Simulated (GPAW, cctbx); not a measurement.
# How far are the atoms of TiTl2 from free atoms?

Aim: compute the bonding part of the density of TiTl2, find which reflections carry it, and see how it biases an ordinary refinement.

The cell comes from substitution in a known structure type and wasn't matched to any measured phase. All numbers below are calculated.

### 1. Find the equilibrium geometry

The density hangs on the geometry, so cell and atoms are relaxed first, with the symmetry held. The cutoff is set higher than for the density because stress converges slowly with plane waves.

Settings: GPAW 26.7.0, PBE, 570 eV, 5×5×5 k-points, Fermi–Dirac width 0.1 eV, BFGS to 0.03 eV/Å.

```text
cell
1.0
    -2.401500000    4.159520014    0.000000000
    -4.803000000    0.000000000    0.000000000
    -2.401500000    1.386506671    7.210333333
Tl Ti
4 2
Direct
0.794366667 0.794366667 0.616899999
0.205633333 0.205633333 0.383100001
0.360933333 0.360933333 0.917200001
0.639066667 0.639066667 0.082799999
0.061500000 0.061500000 0.815500000
0.938500000 0.938500000 0.184500000
```

```console
$ OMP_NUM_THREADS=1 mpirun -n 4 gpaw python run.py > gpaw.log
```

```text
BFGS:    0      -21.306237        0.518880
BFGS:    1      -21.329523        0.486354
BFGS:    2      -21.455188        0.185567
BFGS:    3      -21.458284        0.156669
...
BFGS:   12      -21.475198        0.041365
BFGS:   13      -21.476179        0.037401
BFGS:   14      -21.476956        0.027129
cell  4.8958 4.8958 7.6977  71.46 71.46 60.00
volume 148.624 A^3, largest force 0.018 eV/A, largest stress 0.18 GPa
```

After 14 steps the volume has changed by +3.2 % and the energy by -0.171 eV; the largest stress left is 0.18 GPa. It took 13 min on 4 cores of Arm Neoverse V1 (shared host), peak memory 1.7 GiB.

Relaxed structure: R-3m (no. 166), a = 4.8958 Å, b = 4.8958 Å, c = 21.4798 Å, α = 90.00°, β = 90.00°, γ = 120.00°.

| atom | mult. | x | y | z |
| --- | --- | --- | --- | --- |
| Tl1 | 6 | 0 | 0 | 0.2027 |
| Tl2 | 6 | 1/3 | 2/3 | 0.2976 |
| Ti1 | 6 | 2/3 | 1/3 | 0.2711 |

### 2. Density and charge transfer

X-rays see the whole electron density, so the PAW density is rebuilt with its core regions. Subtracting spherical free atoms from the same code cancels the cores and leaves the deformation density Δρ, the part due to bonding.

Settings: PBE, 450 eV, 6×6×6 k-points, Fermi–Dirac width 0.1 eV; primitive cell of 6 atoms.

```console
$ OMP_NUM_THREADS=1 mpirun -n 4 gpaw python run.py > gpaw.log
```

```text
|iter:   1|       0s |  -22.473287 | -0.07 |       |
|iter:   2|       5s |  -22.005906 | -1.64 | -1.33 |
|iter:   3|      11s |  -21.304187 | -1.64 | -1.40 |
...
|iter:  10|      46s |  -21.168219c| -6.36 | -4.26c|
|iter:  11|      51s |  -21.168216c| -6.93 | -4.67c|
|iter:  12|      55s |  -21.168216c| -7.58c| -5.24c|
```

```text
gpts.py:43: UserWarning: Initial realspace grid (24,24,40) inconsistent with symmetries.
gpts.py:43: UserWarning: Initial realspace grid (24,24,40) inconsistent with symmetries.
gpts.py:43: UserWarning: Initial realspace grid (24,24,40) inconsistent with symmetries.
gpts.py:43: UserWarning: Initial realspace grid (24,24,40) inconsistent with symmetries.
gpts.py:70: UserWarning: Using symmetrized grid: (40,40,40).
gpts.py:70: UserWarning: Using symmetrized grid: (40,40,40).
gpts.py:70: UserWarning: Using symmetrized grid: (40,40,40).
gpts.py:70: UserWarning: Using symmetrized grid: (40,40,40).
grid (80, 80, 80)  electrons 368.000  moved by bonding 1.172 e
deformation density beyond 0.5 A of the nuclei: max 0.219, min -0.164 e/A^3
atom        x       y       z   Voronoi charge  moment
Tl1    0.7973  0.7973  0.6080      0.033       0.00
Tl2    0.2027  0.2027  0.3920      0.033       0.00
Tl3    0.3691  0.3691  0.8928      0.056       0.00
Tl4    0.6309  0.6309  0.1072      0.056       0.00
Ti5    0.0622  0.0622  0.8134     -0.089       0.00
Ti6    0.9378  0.9378  0.1866     -0.089       0.00
mean inner potential of superposed free atoms 21.545 V
total magnetic moment 0.000 muB
```

Deformation density in a plane through the shortest contact of the Ti atom at the origin, in 0.01 e/Å³ (clipped at ±99); x from -1.6 to 4.3 Å, y from 2.4 down to -2.4 Å:

```text
 -1  -1  -1  -1  -2  -4   2  -2  -4  -2   0   0  -1  -4  -2   2
 -1  -1   0   1   0  -3  -4  -4  -1  -1   0   0   1  -1  -4  -4
  0   0   0   1   3   4   3   2   1   0  -1   0   1   2   1   1
  0  -1  -2  -2   0   3   3   3   2  -1  -3  -3   0   1   2   2
  1   0  -3  -5  -2   2   3   4   3  -1  -6  -2   1   1   1   2
  3   2   2  -6   .   4   6   7   7   4 -15   .  11   4   2   3
  3   3   9   .   .   .  11  10  10  11   .   .   .   9   3   3
  3   2   4  11   . -15   4   7   7   6   4   .  -6   2   2   3
  2   1   1   1  -2  -6  -1   3   4   3   2  -2  -5  -3   0   1
  2   2   1   0  -3  -3  -1   2   3   3   3   0  -2  -2  -1   0
  1   1   2   1   0  -1   0   1   2   3   4   3   1   0   0   0
 -4  -4  -1   1   0   0  -1  -1  -4  -4  -3   0   1   0  -1  -1
  2  -2  -4  -1   0   0  -2  -4  -2   2  -4  -2  -1  -1  -1  -1
```

Atoms in or within 0.15 Å of the plane: Ti (0.0, 0.0), Ti (2.7, 0.0) Å. Dots mark points within about 0.45 Å of a nucleus; large values next to them are atomic features.

Ti gains most (-0.09 e) and Tl loses most (+0.04 e), in averages over each element's sites, which isn't the order of electronegativity: valence and coordination count too, and Voronoi cells cut space at the midplane whatever the atoms' sizes. Along the shortest contact from the Ti atom at the map's origin, Ti–Ti at 2.67 Å, Δρ is +0.09 e/Å³ at the midpoint and highest, +0.11, 0.71 Å from Ti (points within 0.5 Å of a nucleus left out): a bond charge, the mark of covalency. At the midpoints of other shortest contacts it is +0.04 (Tl–Ti, 2.88 Å) and +0.01 (Tl–Tl, 3.22 Å) e/Å³. Point values carry grid noise of about 0.01 e/Å³. The run needed 12 iterations, 73 s.

### 3. From the density to structure factors

The Fourier components of Δρ, added to those of the free atoms, give the static X-ray structure factors; the Mott–Bethe relation turns them into the Fourier components V of the potential that fast electrons feel.

```text
static structure factors of the conventional cell: F in electrons, V (Mott-Bethe) in volts
   h  k  l      d  |F| table  |F| free   |F| DFT   change   |V| free  |V| DFT  change %
   0  0  3  7.1599    49.273    49.367    49.855    0.488     1.791    1.534    -14.4
   1  0  1  4.1596    71.264    71.105    70.136   -0.969     0.890    0.718    -19.4
   1  0 -2  3.9437   326.441   326.263   325.571   -0.692     3.008    3.119      3.7
   0  0  6  3.5800   116.794   116.769   116.954    0.186     0.279    0.254     -8.8
   1  0  4  3.3277   269.024   268.948   268.620   -0.328     3.404    3.441      1.1
   1  0 -5  3.0177   632.161   632.046   632.089    0.043     7.190    7.186     -0.1
   1  0  7  2.4858   805.047   804.458   802.938   -1.520    10.255   10.351      0.9
   1  1  0  2.4479   917.338   916.669   915.679   -0.990    11.540   11.601      0.5
   0  0  9  2.3866    82.368    82.069    81.353   -0.716     1.996    2.038      2.1
   1  1  3  2.3163    37.531    37.407    37.215   -0.192     0.847    0.858      1.2
   1  0 -8  2.2684     1.039     1.308     2.354    1.046     1.080    1.135      5.1
   2  0 -1  2.1097    70.030    70.211    69.935   -0.276     0.188    0.176     -6.7
   2  0  2  2.0798   291.955   291.966   291.459   -0.507     2.362    2.384      1.0
   1  1  6  2.0207   108.055   108.141   108.073   -0.068     0.451    0.454      0.6
```

The largest X-ray change is -1.52 e on 107, 0.2 % of |F|. For electrons V goes as (Z − F)/g², so a change of F counts against Z − F, which is small at low angle and wherever the atoms' terms cancel: |V| of 101 moves by -19.4 % (0.89 to 0.72 V) against -1.4 % in |F|. The last three rows still change by up to 0.51 e; the table stops while the angles are still low. The tabulated Hartree–Fock atoms differ from the free DFT atoms by up to 0.67 e, so the choice of reference atom matters too.

### 4. How cheap can the run be?

Cutoff, k-mesh and smearing: one is changed at a time, to find what the result needs.

```csv
run,ΔF 107 (e),ΔF 1 0 -8 (e),ΔF 110 (e),q(Ti) (e),moved (e),time
450 eV 6×6×6,-1.520,+1.046,-0.990,-0.089,1.172,73 s
250 eV 6×6×6,-1.625,+1.086,-1.100,-0.094,1.403,33 s
350 eV 6×6×6,-1.565,+1.059,-1.035,-0.085,1.201,55 s
750 eV 6×6×6,-1.514,+1.047,-0.991,-0.088,1.183,2.6 min
450 eV 2×2×2,-1.435,+1.209,-1.035,-0.073,1.248,22 s
450 eV 3×3×3,-1.507,+1.037,-1.045,-0.086,1.174,24 s
450 eV 6×6×6 width 1.2 (unsound),-0.762,+0.150,-0.741,-0.138,0.855,2.3 min
```

Within 0.03 e of the base on all three: 750 eV 6×6×6. The largest error, 0.163 e, comes with 450 eV 2×2×2. The moved charge is off by up to 20 % among these runs. The run marked unsound (smearing far too wide) misses ΔF(107) by 0.758 e. Times are from shared hosts.

### 5. What a spherical-atom refinement makes of it

Routine crystallography fits spherical atoms. To see the bias, intensities are simulated from tabulated atoms plus the DFT change ΔF, so that bonding alone can misfit (9694 reflections of the full sphere, merged to the counts below, to 0.4 Å, 0.5 % proportional noise plus counting noise, assumed isotropic U as listed, Δρ smeared by the mean U) and refined with cctbx over different ranges.

```
                    range  data      R1  GooF  U Tl1 (true 0.006)  U Tl2 (true 0.006)  U Ti1 (true 0.0098)  largest shift (Å)  Δρ max, min (e/Å³)
                 all data   966  0.0045  0.95              0.0060              0.0060               0.0098             0.0002         0.78, -0.60
 low resolution, d > 0.84   123  0.0027  0.93              0.0059              0.0059               0.0098             0.0002         0.19, -0.25
     high order, d < 0.75   793  0.0053  0.95              0.0060              0.0060               0.0098             0.0002         0.72, -0.52
occupancies free, d > 0.7   201  0.0030  0.98              0.0060              0.0060               0.0099             0.0006         0.37, -0.27
```

With all data GooF is 0.95, so at this noise the bonding hardly shows; the top residual peak lies 1.34 Å from Ti and 1.34 Å from Ti, between them. No U is off by more than 3 s.u. at low resolution. With Tl1 held at 1 and the scale free, the other occupancies refine to Tl2 1.000(0.001) and Ti1 1.000(0.003), within three s.u. of full.

### 6. Answer

Bonding moves 1.17 e in the primitive cell of TiTl2 and changes the structure factors of the conventional cell in the table above by at most 1.52 e (107, 0.2 %), and among reflections above 2 % of the strongest by up to 1.4 % (101). The shortest bond, Ti–Ti, has Δρ = +0.09 e/Å³ at its midpoint, a covalent bond charge. Within 0.03 e of the base on all three: 750 eV 6×6×6. The largest error, 0.163 e, comes with 450 eV 2×2×2. The moved charge is off by up to 20 % among these runs. With all data GooF is 0.95, so at this noise the bonding hardly shows. Limits: static density, frozen cores, no spin–orbit coupling.

[Outputs are excerpts: Python notices, other lines and further rows are left out; steps that failed or that the build refused (PBEsol, TPSS) are not shown.]

[Logs are printed without paths, hosts, clocks, repeated set-up lines and the standing remarks that a program may print on its own settings, such as how far it seeks lower states.]
